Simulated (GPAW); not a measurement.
Records of electronic-structure calculations.

### Work function of 1T-PbClBr monolayer at several levels

The cell holds 3 atoms: 1 Br, 1 Pb and 1 Cl. Its edges and angles: a = 4.431 Å, b = 4.431 Å, c = 21.158 Å, α = 90.0°, β = 90.0°, γ = 120.0°. Vacuum lies along c.

```yaml
method: GPAW, PAW setups; slab in vacuum (and 2 further levels or steps)
program: GPAW 26.7.0
settings_of_one_run: mode pw, cutoff 400 eV, PBE, k mesh (9, 9), fermi-dirac smearing, smearing width 0.05 eV, nbands 200, dipole on, probe 6.8 Å, vac 9 Å
cost: 10 runs, 27 min in all on 1 thread of Arm Neoverse V1, shared host (the runs of this entry)
notes: The levels nearest the Fermi level on the mesh lie 2.89 eV apart, so the slab is gapped there: the smearing puts the Fermi level inside the gap, and from either face the ionisation energy is the work function plus 1.8 eV. Both are Kohn-Sham levels on the mesh, and semilocal gaps are too small, so the affinity tends to come out too large and the ionisation energy too small. Work functions of a gapped slab move with the place of the Fermi level in the gap; over the runs without a planted fault the highest filled level on the mesh lies 6.88 (lcao) to 7.56 eV (vdW-DF2) under the upper vacuum level. The layer’s cell and atoms come from the relaxation; spin-orbit coupling and temperature are left out.
work_function_upper_and_lower_face_fermi_level_placed_in_the_gap_by_the_smearing: 5.342 and 5.284 eV
ionisation_energy_from_the_upper_face_highest_filled_level_on_the_mesh: 7.19 eV
electron_affinity_from_the_upper_face_lowest_empty_kohn_sham_level_on_the_mesh: 4.30 eV
dipole_along_the_normal: -0.00547 e Å
```

With plane waves and PBE the ionisation energy from the upper face is 7.19 eV and the Kohn-Sham electron affinity 4.30 eV. The two faces differ by 0.058 eV, the step that the slab's dipole makes (e p/(ε0 A) gives 0.058 eV), so the dipole layer is needed.

[Logs are printed without paths, hosts, clocks, repeated set-up lines and the standing remarks that a program may print on its own settings, such as how far it seeks lower states.]

[Hosts, paths, dates, database ids (printed as entryN), source tags and the programs' standing remarks are cut or masked in the printed files.]
